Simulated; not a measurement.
# Doped leads and a thin layer: CaO/NaF

How does the resistance of CaO/NaF depend on the carrier density? The lead is CaO rock salt(001) and the layer set into it NaF rock salt(001), on a common net of side 3.323 Å (-2.7 % and +0.0 % against typed lattice constants near PBE's). Layer spacings come from each crystal relaxed along the normal on that net, and the joins take the mean spacing. The first steps treat the bulk crystals alone. LDA has lattice constants of its own, so the true strain differs.

Calculated with an electronic-structure code; LDA DFT, plane waves, PAW files, in the first sound run; inputs show where later runs differ.

## 1. Starting point

It takes space group I4/mmm (No. 139, tetragonal). Conventional cell: a = 3.323 Å, b = 3.323 Å, c = 4.921 Å, α = 90.00°, β = 90.00°, γ = 90.00°. O has 6 Ca at 2.35 to 2.46 Å nearest. Nearest to Ca lie 6 O at 2.35 to 2.46 Å. Farther neighbours and most contacts between anions are not listed.

## 2. Relaxing along the normal, strain -0.027, crystal CaO rock salt(001)

The crystal is held to the common net and relaxed along the normal.

Input file input.yaml:

```yaml
crystal:
  lattice:
    - [3.323, 0.0, 0.0]
    - [0.0, 3.323, 0.0]
    - [0.0, 0.0, 4.9213978326]
  atoms:
    - { symbol: O, position: [0.0, 0.0, 0.0] }
    - { symbol: Ca, position: [0.5, 0.5, 0.0] }
    - { symbol: O, position: [0.5, 0.5, 0.5] }
    - { symbol: Ca, position: [0.0, 0.0, 0.5] }
kpoints:
  mp_grid: { grid: [8, 8, 6] }
scf:
  occupations: { method: fixed }
  max_iter: 120
hamiltonian:
  xc: lda
output: {}
relax:
  f_tol: 0.01
  max_steps: 40
  cell: { fix: [a, b, angles] }
```

Command:

```console
$ dft run input.yaml --threads 4 --pin off --max-ram 16384MiB --backend cpu --events-out ev --progress --plain --runs-dir out
```

Numbers of over 12 decimals in the logs are rounded to 6 here.

What it wrote:

```text
Engine: dft, aarch64-unknown-linux-gnu
Pseudopotentials: kind: paw
Pseudopotential: O, paw, valence charge 6, recommended cutoff 420 eV (normal), O.paw
Pseudopotential: Ca, paw, valence charge 10, recommended cutoff 420 eV (normal), Ca.paw
Functional definition: SPW92
  exchange = slater_x
  correlation = pw_c
Crystal: 4 atoms, lattice volume = 54.344 Å³
Basis set: ecut = 420 eV, 1073 PW (Γ)
Bands: 20, of which v1, the nominal top of the filled ones, is band 16 counted from 1 (15 counted from 0)
Symmetry: 32 space group operations
Space group: I4/mmm (ITA 139), of the structure as read, at distance tolerance 3.8e-5 Å
k-points: 60 of 384
Non-local potential: O, projectors of the file, l = 0: 2, l = 1: 2, l = 2: 1
Non-local potential: Ca, projectors of the file, l = 0: 3, l = 1: 2, l = 2: 2
PAW form: soft (Blöchl's): semilocal exchange-correlation on the pseudo side does not see the compensation charge
PAW frozen core: O, regenerated for the run's functional, and the local potential with it (the file was generated under x = pbe(κ = 0.804, μ = 0.219515), c = pbe(β = 0.066725))
PAW frozen core: Ca, regenerated for the run's functional, and the local potential with it (the file was generated under x = pbe(κ = 0.804, μ = 0.219515), c = pbe(β = 0.066725))
PAW one-centre angular grid: O, 110 points (default); XC on 64 Gauss nodes
PAW one-centre angular grid: Ca, 110 points (default); XC on 64 Gauss nodes
Initial density: superposition of atomic densities (neutral atoms: chi_scale 0, normalization atom), corrected by the library's trained network
Initial wavefunctions: pseudopotential atomic-orbital guess
Functional: x = slater, c = lda
SCF iter   1: F=—  HF=-4663.248253 eV  |F-HF|=—  |Δ(HF+E_count)|=         —  Δρ=1.68e-2  dr2=1.48e-1  ethr=1.77e-3  ⟨swp⟩=4.0  Hψ=5347  notcnv=0  defer=80
preconditioner: auto → none  [insulator: Δε(μ)=3.138 eV  Ē_g=16.795 eV  n_scr=14 (ndim 8)  ℏωp=26.7 eV  f_vac=0.000  ε∞_Penn≈3.5]
SCF iter   2: F=—  HF=-4663.233974 eV  |F-HF|=—  |Δ(HF+E_count)|=   1.43e-2  Δρ=1.51e-2  dr2=9.65e-2  ethr=4.62e-4  ⟨swp⟩=2.1  Hψ=2295  notcnv=0  defer=104
SCF iter   3: F=—  HF=-4663.210484 eV  |F-HF|=—  |Δ(HF+E_count)|=   2.35e-2  Δρ=2.45e-3  dr2=2.00e-3  ethr=3.01e-4  ⟨swp⟩=2.2  Hψ=1776  notcnv=0  defer=115
SCF iter   4: F=—  HF=-4663.209864 eV  |F-HF|=—  |Δ(HF+E_count)|=   6.20e-4  Δρ=5.89e-4  dr2=5.45e-5  ethr=6.24e-6  ⟨swp⟩=2.1  Hψ=1725  notcnv=0  defer=118
SCF iter   5: F=—  HF=-4663.209846 eV  |F-HF|=—  |Δ(HF+E_count)|=   1.84e-5  Δρ=8.51e-5  dr2=3.07e-6  ethr=1.70e-7  ⟨swp⟩=2.0  Hψ=1667  notcnv=0  defer=86
SCF iter   6: F=-4663.209845 eV  HF=-4663.209845 eV  |F-HF|=1.13e-8  |Δ(HF+E_count)|=   5.97e-7  Δρ=7.60e-6  dr2=2.01e-8  ethr=3.13e-10  ⟨swp⟩=3.0  Hψ=4701  notcnv=0
SCF 1 converged in 6 iterations: F = -4663.209845 eV  dr2 = 2.01e-8
  greatest PAW one-centre occupation: 0.996 electrons in one spin orbital (limit 2), on the Ca atom at site 3 (counted from 0), in its partial waves of l = 0
relax step   1: F+E_penalty+E_count = -4663.20984492 eV  Δ(F+E_penalty+E_count) = +0.000e0 eV  max|allowed force component| = 2.083e-29 eV/Å  Δτ_max = 0.0000 Å  P = -4.266 GPa  Ω = 54.344 Å³  fix = [a, b, alpha, beta, gamma]  reactions: a -2.044, b -2.044 GPa  (6 SCF iters, dr2 threshold 1.00e-7 eV, accepted)
Crystal: 4 atoms, lattice volume = 52.273 Å³
Basis set: ecut = 420 eV, 1039 PW (Γ)
Initial density: handed on by an earlier stage of this run
Initial wavefunctions: those handed on with the density
iter 1 solved again at ethr=1.97e-5 eV; its pass at ethr=3.10e-3 eV (dr2=6.30e-3 eV) is discarded
SCF iter   1: F=—  HF=-4663.286752 eV  |F-HF|=—  |Δ(HF+E_count)|=         —  Δρ=4.28e-3  dr2=6.93e-3  ethr=1.97e-5  ⟨swp⟩=2.5  Hψ=6969  notcnv=0  defer=110
preconditioner: auto → none  [insulator: Δε(μ)=3.402 eV  Ē_g=17.033 eV  n_scr=14 (ndim 8)  ℏωp=27.2 eV  f_vac=0.000  ε∞_Penn≈3.5]
SCF iter   2: F=—  HF=-4663.284191 eV  |F-HF|=—  |Δ(HF+E_count)|=   2.56e-3  Δρ=1.76e-3  dr2=1.13e-3  ethr=1.97e-5  ⟨swp⟩=3.0  Hψ=2281  notcnv=0  defer=118
SCF iter   3: F=—  HF=-4663.283804 eV  |F-HF|=—  |Δ(HF+E_count)|=   3.87e-4  Δρ=4.16e-4  dr2=7.30e-5  ethr=3.53e-6  ⟨swp⟩=2.0  Hψ=1808  notcnv=0  defer=118
SCF iter   4: F=—  HF=-4663.283800 eV  |F-HF|=—  |Δ(HF+E_count)|=   3.71e-6  Δρ=2.74e-4  dr2=3.07e-5  ethr=2.28e-7  ⟨swp⟩=2.0  Hψ=1680  notcnv=0  defer=71
SCF iter   5: F=—  HF=-4663.283795 eV  |F-HF|=—  |Δ(HF+E_count)|=   5.86e-6  Δρ=9.64e-5  dr2=3.24e-6  ethr=9.60e-8  ⟨swp⟩=2.0  Hψ=1506  notcnv=0  defer=66
SCF iter   6: F=-4663.283794 eV  HF=-4663.283794 eV  |F-HF|=7.03e-8  |Δ(HF+E_count)|=   4.71e-7  Δρ=1.66e-5  dr2=9.49e-8  ethr=1.25e-9  ⟨swp⟩=2.9  Hψ=4237  notcnv=0
SCF 2 converged in 6 iterations: F = -4663.283794 eV  dr2 = 9.49e-8
relax step   2: F+E_penalty+E_count = -4663.28379409 eV  Δ(F+E_penalty+E_count) = -7.395e-2 eV  max|allowed force component| = 1.938e-29 eV/Å  Δτ_max = 0.0000 Å  P = -0.050 GPa  Ω = 52.273 Å³  energy of the carried Pulay correction = +7.922e-3 eV  fix = [a, b, alpha, beta, gamma]  reactions: a +0.355, b +0.355 GPa  (6 SCF iters, dr2 threshold 4.00e-7 eV, accepted)
Crystal: 4 atoms, lattice volume = 52.046 Å³
Basis set: ecut = 420 eV, 1023 PW (Γ)
iter 1 solved again at ethr=1.79e-7 eV; its pass at ethr=3.10e-3 eV (dr2=5.74e-5 eV) is discarded
SCF iter   1: F=—  HF=-4663.285159 eV  |F-HF|=—  |Δ(HF+E_count)|=         —  Δρ=5.30e-4  dr2=1.01e-4  ethr=1.79e-7  ⟨swp⟩=3.1  Hψ=6490  notcnv=0  defer=110
eigensolver tolerance schedule calibrated: the retry pair's looser diagonalisation under-reported the residual by θ = 0.43 (0.10/decade); ethr = c·dr2/N_el runs at the constant in force after the calibration composes with the one it found (an armed cap, an earlier calibration), c = 9.6e-2
preconditioner: auto → none  [insulator: Δε(μ)=3.438 eV  Ē_g=17.044 eV  n_scr=14 (ndim 8)  ℏωp=27.2 eV  f_vac=0.000  ε∞_Penn≈3.6]
SCF iter   2: F=—  HF=-4663.285122 eV  |F-HF|=—  |Δ(HF+E_count)|=   3.73e-5  Δρ=2.16e-4  dr2=1.70e-5  ethr=1.79e-7  ⟨swp⟩=2.4  Hψ=1990  notcnv=0  defer=110
SCF iter   3: F=—  HF=-4663.285119 eV  |F-HF|=—  |Δ(HF+E_count)|=   2.98e-6  Δρ=1.68e-4  dr2=1.28e-5  ethr=5.12e-8  ⟨swp⟩=2.5  Hψ=1901  notcnv=0  defer=110
SCF iter   4: F=-4663.285116 eV  HF=-4663.285116 eV  |F-HF|=3.32e-8  |Δ(HF+E_count)|=   2.94e-6  Δρ=2.47e-5  dr2=1.27e-7  ethr=1.20e-9  ⟨swp⟩=3.0  Hψ=4863  notcnv=0
SCF 3 converged in 4 iterations: F = -4663.285116 eV  dr2 = 1.27e-7
relax step   3: F+E_penalty+E_count = -4663.28511601 eV  Δ(F+E_penalty+E_count) = -1.322e-3 eV  max|allowed force component| = 4.220e-29 eV/Å  Δτ_max = 0.0000 Å  P = +0.514 GPa  Ω = 52.046 Å³  energy of the carried Pulay correction = +8.809e-3 eV  fix = [a, b, alpha, beta, gamma]  reactions: a +0.641, b +0.641 GPa  (4 SCF iters, dr2 threshold 4.00e-7 eV, accepted)
[...]
relax step   4: F+E_penalty+E_count = -4663.28495782 eV  Δ(F+E_penalty+E_count) = +1.582e-4 eV  max|allowed force component| = 5.276e-30 eV/Å  Δτ_max = 0.0000 Å  P = +0.384 GPa  Ω = 52.097 Å³  energy of the carried Pulay correction = +8.610e-3 eV  fix = [a, b, alpha, beta, gamma]  reactions: a +0.576, b +0.576 GPa  (4 SCF iters, dr2 threshold 1.68e-7 eV, accepted)
[...]
relax step   5: F+E_penalty+E_count = -4663.27897793 eV  Δ(F+E_penalty+E_count) = +5.980e-3 eV  max|allowed force component| = 5.300e-30 eV/Å  Δτ_max = 0.0000 Å  P = +0.187 GPa  Ω = 52.097 Å³  fix = [a, b, alpha, beta, gamma]  reactions: a +0.445, b +0.445 GPa  stress off target by 3.31e-1 GPa on what of the cell is left free  SCF on the basis re-selected at this cell (its energy is not comparable with the rows above)  (6 SCF iters)
[...]
relax step   6: F+E_penalty+E_count = -4663.27930291 eV  Δ(F+E_penalty+E_count) = -3.250e-4 eV  max|allowed force component| = 1.055e-29 eV/Å  Δτ_max = 0.0000 Å  P = +0.353 GPa  Ω = 52.032 Å³  energy of the carried Pulay correction = +2.580e-4 eV  fix = [a, b, alpha, beta, gamma]  reactions: a +0.527, b +0.527 GPa  (4 SCF iters, dr2 threshold 2.74e-7 eV, accepted)
iter 1 solved again at ethr=9.37e-7 eV; its pass at ethr=3.10e-3 eV (dr2=3.00e-4 eV) is discarded
SCF iter   1: F=—  HF=-4663.279000 eV  |F-HF|=—  |Δ(HF+E_count)|=         —  Δρ=1.66e-5  dr2=3.17e-8  ethr=9.37e-7  ⟨swp⟩=2.5  Hψ=8237  notcnv=0  defer=114
eigensolver tolerance schedule: the retry pair's looser diagonalisation over-reported the residual by 9461.31 of it (diagonalisation noise at an unbounded share of the residual, at the tolerance the schedule requests for it); recorded, not acted on — ethr = c·dr2/N_el stays at c = 1.0e-1
preconditioner: auto → none  [insulator: Δε(μ)=3.443 eV  Ē_g=17.044 eV  n_scr=14 (ndim 8)  ℏωp=27.2 eV  f_vac=0.000  ε∞_Penn≈3.6]
SCF iter   2: F=—  HF=-4663.278998 eV  |F-HF|=—  |Δ(HF+E_count)|=   2.17e-6  Δρ=7.99e-6  dr2=1.67e-8  ethr=9.90e-11  ⟨swp⟩=2.9  Hψ=2356  notcnv=0  defer=75
SCF iter   3: F=—  HF=-4663.278998 eV  |F-HF|=—  |Δ(HF+E_count)|=  8.51e-10  Δρ=5.02e-6  dr2=3.95e-9  ethr=5.21e-11  ⟨swp⟩=2.0  Hψ=1642  notcnv=0  defer=75
SCF iter   4: F=—  HF=-4663.278998 eV  |F-HF|=—  |Δ(HF+E_count)|=  2.12e-10  Δρ=1.47e-6  dr2=2.00e-10  ethr=1.23e-11  ⟨swp⟩=2.0  Hψ=1547  notcnv=0  defer=75
SCF iter   5: F=-4663.278998 eV  HF=-4663.278998 eV  |F-HF|=6.37e-12  |Δ(HF+E_count)|=  8.19e-11  Δρ=3.04e-7  dr2=7.48e-12  ethr=1.00e-12  ⟨swp⟩=4.0  Hψ=3780  notcnv=0
SCF 7 converged in 5 iterations: F = -4663.278998 eV  dr2 = 7.48e-12
relax step   7: F+E_penalty+E_count = -4663.27899800 eV  Δ(F+E_penalty+E_count) = +3.049e-4 eV  max|allowed force component| = 4.980e-29 eV/Å  Δτ_max = 0.0000 Å  P = +0.347 GPa  Ω = 52.032 Å³  fix = [a, b, alpha, beta, gamma]  reactions: a +0.525, b +0.525 GPa  stress off target by 8.23e-3 GPa on what of the cell is left free  SCF on the basis re-selected at this cell (its energy is not comparable with the rows above)  (5 SCF iters)
basis re-selected at this cell: Δ(F+E_penalty+E_count) = +3.049e-4 eV, ΔP = -0.005 GPa vs the last step (what re-selecting the basis moved, of the pressure what is left beyond the Pulay correction that the steps carried, after the strain that the cell walked since its last selection, with what the two solves' SCF thresholds leave and, on support functions, any second-order correction that the steps lacked; it is no m [...]
SCF converged after 5 iterations
Free energy (F): -4663.278998 eV
Harris-Foulkes:  -4663.278998 eV  (|F-HF|=6.37e-12)
Internal energy: -4663.278998 eV  (E = F + TS)
E sigma→0 (E₀):  -4663.278998 eV
Fermi energy:    8.029782 eV
--- Per-component energies (eV) ---
  E_band       = -182.087954
  E_kinetic    = 912.068934
  E_local      = -1717.443865  (includes V_loc(G=0)·N_el)
  E_nonlocal   = 234.035800
  E_hartree    = 564.026351
  E_xc         = -420.627584
  E_vxc        = -533.301197  (∫ρ·V_xc dr)
  E_paw        = -1926.875955  (= ΣΔE_a)
  E_vpaw       = -205.505333  (= ΣTr[D̂ρ^β])
  E_aug_tail   = 0.004971  (compensation charges beyond the density's cutoff)
  E_ewald      = -2309.227824
  E_core_change = 0.760175  (= ΣΔE_core)
  E_smearing   = -0.000000  (= −TS)
  E_closure    = 0.000000  (closes the sum)
  Σ components = -4663.278998   (vs F -4663.278998, Δ=0.00e0)
--- Forces (eV/Å), atoms counted from 1 ---
  atom   1  O      0.00000000     0.00000000     0.00000000
  atom   2  Ca    -0.00000000    -0.00000000     0.00000000
  atom   3  O     -0.00000000    -0.00000000     0.00000000
  atom   4  Ca     0.00000000    -0.00000000     0.00000000
  max |Σ_I F_I| component: 5.64e-29 eV/Å
--- Stress (GPa, compression-positive) ---
        0.525155       0.000000      -0.000000
        0.000000       0.525155       0.000000
       -0.000000       0.000000      -0.008226
  P = ⅓ Tr σ = 0.3474 GPa (3.474 kbar)
--- Relaxed structure (5 steps of the walk, 5 accepted, 2 SCFs on fresh bases) ---
  F+E_penalty+E_count = -4663.27899800 eV   max|allowed force component| = 4.980e-29 eV/Å   (the final SCF, on the basis selected at the relaxed cell)
  cell:  # Å, volume = 52.0320 Å³
    - [3.323, 0, 0]
    - [0, 3.323, 0]
    - [0, 0, 4.712048]
  atoms:
    - { symbol: O, position: [0, 0, 0] }
    - { symbol: Ca, position: [0.500000, 0.500000, 0] }
    - { symbol: O, position: [0.500000, 0.500000, 0.5] }
    - { symbol: Ca, position: [0, 0, 0.5] }
```

It took 5.2 s on 4 threads of Arm Neoverse V1, shared host; peak memory 0.35 GiB.

The steps of the relaxation:

| step | energy less that of the first step (eV) | largest force component (eV/Å) | pressure (GPa) | volume (Å³) |
| --- | --- | --- | --- | --- |
| 1 | 0.0000 | 0.0000 | -4.27 | 54.34 |
| 2 | -0.0739 | 0.0000 | -0.05 | 52.27 |
| 3 | -0.0753 | 0.0000 | 0.51 | 52.05 |
| 4 | -0.0751 | 0.0000 | 0.38 | 52.10 |
| 5* | -0.0691 | 0.0000 | 0.19 | 52.10 |
| 6 | -0.0695 | 0.0000 | 0.35 | 52.03 |
| 7* | -0.0692 | 0.0000 | 0.35 | 52.03 |

Relaxation steps marked * repeat the geometry before them on a plane-wave basis chosen anew for their cell, so energy and pressure can jump there.

The run keeps the 32 symmetry operations that it works with, so distortions that break them were not tested.

| cell as run | before | after | change |
| --- | --- | --- | --- |
| a (Å) | 3.323 | 3.323 | +0.0 % |
| b (Å) | 3.323 | 3.323 | +0.0 % |
| c (Å) | 4.921 | 4.712 | -4.3 % |
| volume (Å³/atom) | 13.59 | 13.01 | -4.3 % |

The relaxed structure:

```xyz
4
Lattice="3.3230 0.0000 0.0000 0.0000 3.3230 0.0000 0.0000 0.0000 4.7120" Properties=species:S:1:pos:R:3 pbc="T T T"
O     0.0000    0.0000    0.0000
Ca    1.6615    1.6615    0.0000
O     1.6615    1.6615    2.3560
Ca    0.0000    0.0000    2.3560
```

This step gave:

- free energy: -4663.2790 eV
- Fermi energy: 8.030 eV
- pressure: 0.3474 GPa

The cell shrank by 4.3 % in volume.

## 3. Band edges, strain -0.027, crystal CaO rock salt(001)

The band edges of this cell are searched, off the mesh as well.

input.yaml: that of step 2 with these lines changed.

```diff
@@ -4,3 +4,3 @@
     - [0.0, 3.323, 0.0]
-    - [0.0, 0.0, 4.9213978326]
+    - [0.0, 0.0, 4.7120478731]
   atoms:
@@ -12,2 +12,3 @@
   mp_grid: { grid: [8, 8, 6] }
+  band_path: { path: [VBM, CBM], npoints: 24 }
 scf:
@@ -17,6 +18,7 @@
   xc: lda
-output: {}
-relax:
-  f_tol: 0.01
-  max_steps: 40
-  cell: { fix: [a, b, angles] }
+output:
+  eigenvalues: true
+checkpoint:
+  write: CaO.run
+  compress: false
+  write_wavefunctions: false
```

What it wrote:

```text
[...]
Crystal: 4 atoms, lattice volume = 52.032 Å³
Basis set: ecut = 420 eV, 1023 PW (Γ)
Bands: 20, of which v1, the nominal top of the filled ones, is band 16 counted from 1 (15 counted from 0)
Symmetry: 32 space group operations
[...]
k-points: 60 of 384
[...]
SCF iter   1: F=—  HF=-4663.317478 eV  |F-HF|=—  |Δ(HF+E_count)|=         —  Δρ=1.70e-2  dr2=1.44e-1  ethr=1.77e-3  ⟨swp⟩=4.0  Hψ=5447  notcnv=0  defer=86
[...]
SCF iter   6: F=-4663.278998 eV  HF=-4663.278998 eV  |F-HF|=1.02e-8  |Δ(HF+E_count)|=   6.15e-7  Δρ=7.15e-6  dr2=1.77e-8  ethr=3.13e-10  ⟨swp⟩=4.7  Hψ=5551  notcnv=0
SCF 1 converged in 6 iterations: F = -4663.278998 eV  dr2 = 1.77e-8
[...]
NSCF: frozen V_eff on 40 k-points
[...]
SCF converged after 6 iterations
Free energy (F): -4663.278998 eV
[...]
Internal energy: -4663.278998 eV  (E = F + TS)
E sigma→0 (E₀):  -4663.278998 eV
Fermi energy:    8.029693 eV
[...]
--- Band table (eV; the first three rows and the last of 60) ---
  k-point 0: bands = [... 12 lower, 7.6759, 8.0212, 8.0297, 8.0297, 11.4815, 13.1386, 14.2895, 14.3098]
  k-point 1: bands = [... 12 lower, 7.6717, 7.6717, 7.9673, 7.9673, 11.6168, 13.5403, 14.0093, 14.6016]
  k-point 2: bands = [... 12 lower, 7.6762, 7.6762, 7.8359, 7.8359, 12.0108, 13.3522, 14.2761, 15.3672]
  k-point 59: bands = [... 12 lower, 6.9667, 6.9667, 6.9667, 6.9667, 14.4084, 14.4084, 14.4084, 14.4084]
```

Run time: 2 s. Hardware: 4 threads; peak memory 0.33 GiB.

Numbers from this step:

```yaml
gap_on_the_k_mesh: 3.443 eV
gap_on_path: 3.443 eV, by band count; negative where bands overlap
edge_places_on_path: 0, 1.337 1/A along the path
```

The electronic bands at the labelled points (eV, zero at the Fermi level (highest filled level under fixed occupations); v1 is the highest filled band, c1 the lowest empty one):

| point | v4 | v3 | v2 | v1 | c1 | c2 | c3 | c4 |
| --- | --- | --- | --- | --- | --- | --- | --- | --- |
| VBM | -0.35 | -0.01 | 0.00 | 0.00 | 3.45 | 5.11 | 6.26 | 6.28 |
| halfway | -1.08 | -1.06 | -0.32 | -0.31 | 4.59 | 6.40 | 6.40 | 6.99 |
| CBM | -0.37 | -0.37 | -0.36 | -0.36 | 3.44 | 3.44 | 8.52 | 8.52 |

The electronic bands as a text plot (rows in eV, shown from -1.9 to 6.3 only; labels by their first letter):

```
    6.1 |+++++++++++    +++++    +++  ++
    5.8 |           ++++       ++       +++
    5.4 |      +++++    +++++++            ++
    5.1 |++++++           +++++++            ++
    4.8 |               ++       +++++         +++
    4.4 |             ++              +++++       ++
    4.1 |           ++                     ++++     ++
    3.7 |      +++++                           ++++++++++++
    3.4 |++++++                                          ++++++++
    3.1 |
    2.7 |
    2.4 |
    2.0 |
    1.7 |
    1.4 |
    1.0 |
    0.7 |
    0.3 |
    0.0 |***************
   -0.3 |***********    *****************************************
   -0.7 |      **************                **************
   -1.0 |             ******************************
   -1.3 |********************************************************
   -1.7 |                      ***********************
         V                                                      C
```

The searched edges give 3.44 eV, as on the mesh.

(Continued in part 2 of 3.)

[Logs are printed without paths, hosts, clocks, repeated set-up lines and the standing remarks that a program may print on its own settings, such as how far it seeks lower states.]

[Hosts, paths, dates, database ids (printed as entryN), source tags and the programs' standing remarks are cut or masked in the printed files.]
